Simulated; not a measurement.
# λ, α²F and ρ(T) of Os-Re-Os stack of (111) layers

Wanted: the electron–phonon coupling λ, α²F(ω) and the phonon-limited resistivity of Os-Re-Os stack of (111) layers, on meshes from cheap to dear.

Program: an electronic-structure code. Level of theory: DFT PBE, scalar-relativistic, plane waves, PAW; PAW set soft_1. Results are calculated unless marked as measured.

This is a report of a sequence of runs, with most program output left out.

**1. The structure**

The cell holds 3 atoms: 2 Os and 1 Re. Its edges and angles: a = 2.750 Å, b = 2.750 Å, c = 15.490 Å, α = 90.0°, β = 90.0°, γ = 120.0°. Vacuum lies along c.

**2. Rough relaxation**

The start is far from rest, so a relaxation with loose thresholds does the first part.

File input.yaml:

```yaml
crystal:
  lattice:
    - [2.74983, 0.0, 0.0]
    - [-1.37491, 2.38142, 0.0]
    - [0.0, 0.0, 15.49045]
  atoms:
    - { symbol: Os, position: [0.0, 0.0, 0.35505756] }
    - { symbol: Re, position: [0.33333333, 0.66666667, 0.5] }
    - { symbol: Os, position: [0.66666667, 0.33333333, 0.64494244] }
  periodic: [true, true, false]
kpoints:
  mp_grid: { grid: [9, 9, 1] }
hamiltonian:
  xc: pbe
  pseudopotentials: { kind: paw, paw: { folder: soft_1 } }
scf:
  occupations: { method: gaussian, width: 0.1 }
output:
  forces: true
  stress: true
  eigenvalues: true
relax:
  adjacent_minimum: "off"
  f_tol: 0.05
  max_steps: 80
  cell: { stress_2d_tol: 0.02 }
```

Launch:

```sh
> dft run input.yaml --threads 4 --pin off --max-ram 20480MiB --backend cpu --events-out ev --progress --plain --runs-dir out
```

Wall time 10 s (4 threads of Arm Neoverse V2, shared host); peak memory 0.55 GiB; 36 s of CPU time.

Relaxation path:

```tsv
step	energy less that of the first step (eV)	largest force component (eV/Å)	volume (Å³)
1	0.0000	1.2129	214.67
2	0.1864	2.7507	202.22
3	-0.1905	0.3134	207.18
4	-0.1973	0.0398	206.77
5	-0.1974	0.0001	206.94
6*	-0.1963	0.0003	206.94
```

Relaxation steps marked * repeat the geometry before them on a plane-wave basis chosen anew for their cell, so energy and pressure can jump there. Relaxation step 2 was tried and not accepted.

Forces are held to the 12 operations that the run works with; a distortion that breaks them can't arise in this run.

```tsv
cell as run	before	after	change
a (Å)	2.750	2.700	-1.8 %
b (Å)	2.750	2.700	-1.8 %
```

The atoms that moved most (Å, along periodic axes as changes of fractional coordinates times the final cell, across vacuum about the mean position):

```tsv
atom	dx	dy	dz	length
Os1	0.000	0.000	0.068	0.068
Os3	0.000	0.000	-0.068	0.068
```

Final coordinates:

```cif
data_structure
_symmetry_space_group_name_H-M 'P 1'
_symmetry_Int_Tables_number 1
_cell_length_a 2.6999
_cell_length_b 2.6999
_cell_length_c 32.7809
_cell_angle_alpha 90.000
_cell_angle_beta 90.000
_cell_angle_gamma 120.000
_cell_volume 206.94
loop_
_atom_site_label
_atom_site_type_symbol
_atom_site_fract_x
_atom_site_fract_y
_atom_site_fract_z
_atom_site_occupancy
Os1 Os 0.00000 0.00000 0.16987 1
Re2 Re 0.33333 0.66667 0.23627 1
Os3 Os 0.66667 0.33333 0.30268 1
```

Numbers from this step:

- metallic on mesh: yes
- gap on the k-mesh: 0 eV

The relaxation ends with a largest force component of 3.4e-4 eV/Å.

**3. Relaxing cell and atoms**

Lattice constant and positions set the bands and the force constants, so the cell is relaxed first.

input.yaml, the sections that differ from step 2:

```yaml
crystal:
  lattice:
    - [2.6998770221, -2.8343e-06, 0.0]
    - [-1.3499360565, 2.3381635054, 0.0]
    - [0.0, 0.0, 32.7808944788]
  atoms:
    - { symbol: Os, position: [0.0, 0.0, 0.1698686791] }
    - { symbol: Re, position: [0.3333333333, 0.6666666667, 0.2362725338] }
    - { symbol: Os, position: [0.6666666667, 0.3333333333, 0.3026763886] }
  periodic: [true, true, false]
kpoints:
  mp_grid: { grid: [12, 12, 1] }
relax:
  adjacent_minimum: "off"
  f_tol: 0.005
  max_steps: 80
  cell: { stress_2d_tol: 0.02 }
# hamiltonian, scf, output: as in step 2
```

Wall time 8.3 s (4 threads); peak memory 0.58 GiB; 31 s of CPU time.

Step by step:

```tsv
step	energy less that of the first step (eV)	largest force component (eV/Å)	volume (Å³)
1	0.0000	0.0257	206.94
2	0.0000	0.0165	207.87
3	-0.0003	0.0015	207.44
4	-0.0004	0.0015	207.44
```

The log counts 1 steps on a newly chosen plane-wave basis, not all of them marked here; energy and pressure can jump at such steps.

```tsv
cell as run	before	after	change
a (Å)	2.700	2.703	+0.1 %
b (Å)	2.700	2.703	+0.1 %
```

The relaxed structure:

```xyz
3
Lattice="2.7032 0.0000 0.0000 -1.3516 2.3410 0.0000 0.0000 0.0000 32.7809" Properties=species:S:1:pos:R:3
Os    0.0000    0.0000    5.5726
Re    0.0000    1.5607    7.7452
Os    1.3516    0.7803    9.9179
```

**4. Relaxing tightly for phonons**

Residual forces and stress shift phonon frequencies, so the cell is relaxed again, with tight thresholds and the mesh and smearing of this input.

File input.yaml:

```yaml
crystal:
  lattice:
    - [2.7031730853, -2.8377e-06, 0.0]
    - [-1.3515840851, 2.3410179816, 0.0]
    - [0.0, 0.0, 32.7808944788]
  atoms:
    - { symbol: Os, position: [0.0, 0.0, 0.1699948669] }
    - { symbol: Re, position: [0.3333333333, 0.6666666667, 0.2362725338] }
    - { symbol: Os, position: [0.6666666667, 0.3333333333, 0.3025502008] }
  periodic: [true, true, false]
kpoints:
  mp_grid: { grid: [12, 12, 1] }
hamiltonian:
  xc: pbe
  pseudopotentials: { kind: paw, paw: { folder: soft_1 } }
scf:
  occupations: { method: methfessel_paxton, width: 0.2 }
output:
  forces: true
  stress: true
  eigenvalues: true
  write_density: true
  write_potential: true
  elf: true
  volumetric_format: npy
relax:
  adjacent_minimum: "off"
  f_tol: 0.001
  max_steps: 60
  cell: { stress_2d_tol: 0.002 }
```

The job ended after 12 s (4 threads; peak memory 0.58 GiB; 45 s of CPU time).

Little changed from the start: no atom moved by 0.005 Å and no cell edge by 0.1 %.

ELF in the ca plane at fractional y = 0.000, with atoms of Os within 0.2 Å of it. It is the smooth field of the valence electrons, not physical close to the nuclei.

Ten even steps from '0' (0.00) to '9' (0.60), each cell a mean:
```
00000000001237989766555444566654310000000000
00000000011235898665444454455554210000000000
00000000012345555554465465565443210000000000
00000000012456665553586466676543210000000000
00000000012455554553575465566443210000000000
00000000012335777565454455455543210000000000
00000000001237999766555444456654310000000000
00000000001238978756666434567764310000000000
```
Columns run along c (16.0 Å, from fractional 0.00 to 0.49 of the cell), rows up along a (2.7 Å). Atoms in or near the plane, at fractional coordinates: Os at (0.17, 0.00).

Electrostatic potential energy in the ca plane at fractional y = 0.000, with atoms of Os within 0.2 Å of it. With pseudopotentials it is smooth inside the atoms' cores, unlike the true potential.

Values in eV, 5 rows by 16 columns, each cell a mean:
```
  0   0   0  -1 -13 -60 -31  -8  -6  -6  -6  -1   0   0   0   0
  0   0   0   0  -5 -26 -12 -22 -15 -17 -18  -2   0   0   0   0
  0   0   0   0  -2 -10  -8 -30 -21 -24 -25  -3   0   0   0   0
  0   0   0   0  -7 -42 -19 -16 -11 -12 -12  -2   0   0   0   0
  0   0   0  -1 -16 -62 -36  -7  -5  -5  -4  -1   0   0   0   0
```
Columns run along c (16.0 Å, from fractional 0.00 to 0.49 of the cell; values clipped at the 3rd and 97th percentile), rows up along a (2.7 Å). Atoms in or near the plane, at fractional coordinates: Os at (0.17, 0.00).

Valence density in the ca plane at fractional y = 0.000, with atoms of Os within 0.2 Å of it. It is the smooth field of the valence electrons, not physical close to the nuclei.

Ten steps, logarithmic in the rise over the least value, from '0' (0.0 e/Å³) to '9' (8.5 e/Å³), each cell a mean:
```
00000000000136999743333323333221000000000000
00000000000125787643444333444321000000000000
00000000000123555434555434555421000000000000
00000000000123343334566444666421000000000000
00000000000123444334565444565421000000000000
00000000000124676543454333454321000000000000
00000000000136898643343333343321000000000000
00000000000137999753333222333221000000000000
```
Columns run along c (16.0 Å, from fractional 0.00 to 0.49 of the cell), rows up along a (2.7 Å). Atoms in or near the plane, at fractional coordinates: Os at (0.17, 0.00).

**5. Lattice stability: q 2×2×1, k 6×6×1**

Before any scattering is computed, the phonons show whether the structure is a minimum.

File input.yaml:

```yaml
crystal:
  lattice:
    - [2.7030567495, -2.8376e-06, 0.0]
    - [-1.3515259173, 2.3409172317, 0.0]
    - [0.0, 0.0, 32.7808944788]
  atoms:
    - { symbol: Os, position: [0.0, 0.0, 0.1699866576] }
    - { symbol: Re, position: [0.3333333333, 0.6666666667, 0.2362725338] }
    - { symbol: Os, position: [0.6666666667, 0.3333333333, 0.3025584101] }
  periodic: [true, true, false]
kpoints:
  mp_grid: { grid: [6, 6, 1] }
hamiltonian:
  xc: pbe
  pseudopotentials: { kind: paw, paw: { folder: soft_1 } }
scf:
  occupations: { method: methfessel_paxton, width: 0.2 }
output:
  eigenvalues: true
phonons:
  method: dfpt
  qmesh: [2, 2, 1]
  temperatures: { t_max: 1000, t_step: 50 }
  qpath:
    path:
      - [0.0, 0.0, 0.0]
      - [0.5, 0.0, 0.0]
      - [0.33333333, 0.33333333, 0.0]
      - [0.0, 0.0, 0.0]
    npoints: 10
```

Elapsed: 55 s, on 4 threads; peak memory 0.91 GiB; 3.5 min of CPU time.

This step gave:

```
zero point energy                                                              : 0.07512 eV/cell
share of imaginary modes in the plain interpolation between solved wavevectors : 0
highest frequency, solved or plainly interpolated                              : 215.4 cm⁻¹
```

Solved on the 2×2×1 mesh alone; all other wavevectors are interpolated. The phonon branches at the labelled points (cm⁻¹):

```tsv
point	branch 1	branch 2	branch 3	branch 4	branch 5	branch 6	branch 7	branch 8	branch 9
Γ	0	0	0	82	82	126	126	139	215
halfway	79	81	98	106	134	134	146	156	194
M	110	119	124	126	138	150	167	180	188
halfway	126	127	128	133	138	156	165	174	181
K	130	133	133	153	157	157	163	164	164
halfway	88	96	107	113	135	144	148	161	188
Γ	0	0	0	82	82	126	126	139	215
```

Among the solved wavevectors the lowest mode, translations apart, is 81.9 cm⁻¹, so these are real on this k mesh.

**6. Electron–phonon run: q 3×3×1, k 9×9×1, scattering 18×18×1**

Phonons, couplings and the Boltzmann equation in one run.

input.yaml: that of step 5 with these lines changed.

```diff
@@ -11,3 +11,3 @@
 kpoints:
-  mp_grid: { grid: [6, 6, 1] }
+  mp_grid: { grid: [9, 9, 1] }
 hamiltonian:
@@ -21,3 +21,3 @@
   method: dfpt
-  qmesh: [2, 2, 1]
+  qmesh: [3, 3, 1]
   temperatures: { t_max: 1000, t_step: 50 }
@@ -30 +30,4 @@
     npoints: 10
+  electrical_resistivity:
+    mesh: [18, 18, 1]
+    temperatures: [20.0, 50.0, 77.0, 100.0, 150.0, 200.0, 300.0, 400.0, 600.0, 800.0]
```

Elapsed: 4.5 min, on 4 threads; peak memory 2.5 GiB.

Numbers from this step:

* zero point energy: 0.08002 eV/cell
* highest frequency, solved or plainly interpolated: 209.9 cm⁻¹
* cell height: 32.78 Å
* sheet resistance 300K: 85.48 Ω/square, mean in the plane
* resistivity at 300 K: 28.02 μΩ cm, mean of the axes, of the whole cell with its vacuum
* coupling constant λ: 0.4795
* density of states at the Fermi level: 1.176 states/eV a spin and cell
* log mean phonon energy ħω_log: 15.93 meV
* transport coupling constant λ_tr: 0.467, 0.467, 0 (xx, yy, zz)
* Drude plasma energy: 4.253, 4.253, 0 eV (xx, yy, zz), of the whole cell with its vacuum
* second-moment phonon energy ħω₂: 16.85 meV, from the broadened α²F curve

Of the whole cell with its vacuum, so only the sheet resistance is a property of the layer; the means are those of the plane. Resistivity, by row:

```tsv
T (K)	ρ_xx (μΩ cm)	ρ_yy	ρ_zz	ρ by Ziman's lowest order, mean	ρ by relaxation times, mean	within 2 % of the coarser mesh
20	0.02616	0.02616	-	0.06379	0.03636	no
50	1.276	1.276	-	2.003	1.365	no
77	4.1	4.1	-	5.367	4.333	no
100	6.845	6.845	-	8.372	7.198	no
150	12.55	12.55	-	14.6	13.13	no
200	17.8	17.8	-	20.53	18.59	no
300	28.02	28.02	-	32.3	29.22	no
400	38.36	38.36	-	44.4	39.94	no
600	59.71	59.71	-	69.47	61.97	no
800	81.49	81.49	-	95.14	84.31	no
```

By its own test the run is not converged in the mesh. λ = 0.479 and 85.5 Ω per square at 300 K. The run's own test puts 11 % between its two finest meshes on the component of the resistivity at 300 K that moves most, so it is not converged. By the run's own test λ moves by 19 % between its two finest scattering meshes.

**7. Electron–phonon run: q 3×3×1, k 12×12×1, scattering 24×24×1**

The next rung changes the k mesh of the density and its response; the scattering mesh, which samples the Fermi surface.

input.yaml: that of step 6 with these lines changed.

```diff
@@ -11,3 +11,3 @@
 kpoints:
-  mp_grid: { grid: [9, 9, 1] }
+  mp_grid: { grid: [12, 12, 1] }
 hamiltonian:
@@ -31,3 +31,3 @@
   electrical_resistivity:
-    mesh: [18, 18, 1]
+    mesh: [24, 24, 1]
     temperatures: [20.0, 50.0, 77.0, 100.0, 150.0, 200.0, 300.0, 400.0, 600.0, 800.0]
```

The job ended after 6.8 min (4 threads; peak memory 2.2 GiB; 27 min of CPU time).

Numbers from this step:

* zero point energy: 0.07614 eV/cell
* highest frequency, solved or plainly interpolated: 201.3 cm⁻¹
* sheet resistance 300K: 99.68 Ω/square, mean in the plane
* resistivity at 300 K: 32.68 μΩ cm, mean of the axes, of the whole cell with its vacuum
* coupling constant λ: 0.6823
* density of states at the Fermi level: 3.465 states/eV a spin and cell
* log mean phonon energy ħω_log: 14.69 meV
* transport coupling constant λ_tr: 1.18, 1.18, 0 (xx, yy, zz)
* Drude plasma energy: 4.023, 4.023, 0 eV (xx, yy, zz), of the whole cell with its vacuum
* second-moment phonon energy ħω₂: 16.06 meV, from the broadened α²F curve

Of the whole cell with its vacuum, so only the sheet resistance is a property of the layer; the means are those of the plane. Resistivity, by row:

```tsv
T (K)	ρ_xx (μΩ cm)	ρ_yy	ρ_zz	ρ by Ziman's lowest order, mean	ρ by relaxation times, mean	within 2 % of the coarser mesh
20	0.02864	0.02864	-	0.0643	0.04088	no
50	1.495	1.495	-	2.296	1.583	no
77	4.839	4.839	-	6.232	5.03	no
100	8.084	8.084	-	9.77	8.347	no
150	14.77	14.77	-	17.13	15.17	no
200	20.9	20.9	-	24.13	21.44	no
300	32.68	32.68	-	37.92	33.49	no
400	44.48	44.48	-	51.91	45.55	no
600	68.19	68.19	-	80.03	69.75	no
800	91.48	91.48	-	107.6	93.48	no
```

By its own test the run is not converged in the mesh. λ = 0.682 and 99.7 Ω per square at 300 K, against 0.479 and 85.5 in the run with q 3×3×1, k 9×9×1, scattering 18×18×1 (+42.3 % and +16.6 %). N(E_F) moves by +194.6 % and the coupling-weighted phonon energy by -4.7 %; λ goes as N/ω², which would give +224.3 % if the matrix elements stayed. By the run's own test λ moves by 22 % between its two finest scattering meshes.

**8. Coupling and resistivity, another input**

A variant of the input.

This step: DFT PBE, scalar-relativistic, plane waves, PAW.

input.yaml, the sections that differ from step 7:

```yaml
kpoints:
  mp_grid: { grid: [6, 6, 1] }
scf:
  occupations: { method: methfessel_paxton, width: 0.2 }
  max_iter: 50
phonons:
  method: dfpt
  qmesh: [2, 2, 1]
  temperatures: { t_max: 1000, t_step: 50 }
  qpath:
    path:
      - [0.0, 0.0, 0.0]
      - [0.5, 0.0, 0.0]
      - [0.33333333, 0.33333333, 0.0]
      - [0.0, 0.0, 0.0]
    npoints: 10
  electrical_resistivity:
    mesh: [8, 12, 1]
    temperatures: [20.0, 50.0, 77.0, 100.0, 150.0, 200.0, 300.0, 400.0, 600.0, 800.0]
  electron_occupations: "off"
# crystal, hamiltonian, output: as in step 7
```

Run time: 0.05 s. Hardware: 4 threads; peak memory 0.094 GiB.

The input was rejected at the start.

The program's message: “Error: invalid value for `phonons.electrical_resistivity.mesh`: [8, 12, 1] is not mapped onto itself by every operation of the crystal's point group, by which phonons.electrical_resistivity takes the …”

The change that led to it: f = [8, 12, 1].

[end of part 1 of 2]

[Logs are printed without paths, hosts, clocks, repeated set-up lines and the standing remarks that a program may print on its own settings, such as how far it seeks lower states.]

[Hosts, paths, dates, database ids (printed as entryN), source tags and the programs' standing remarks are cut or masked in the printed files.]
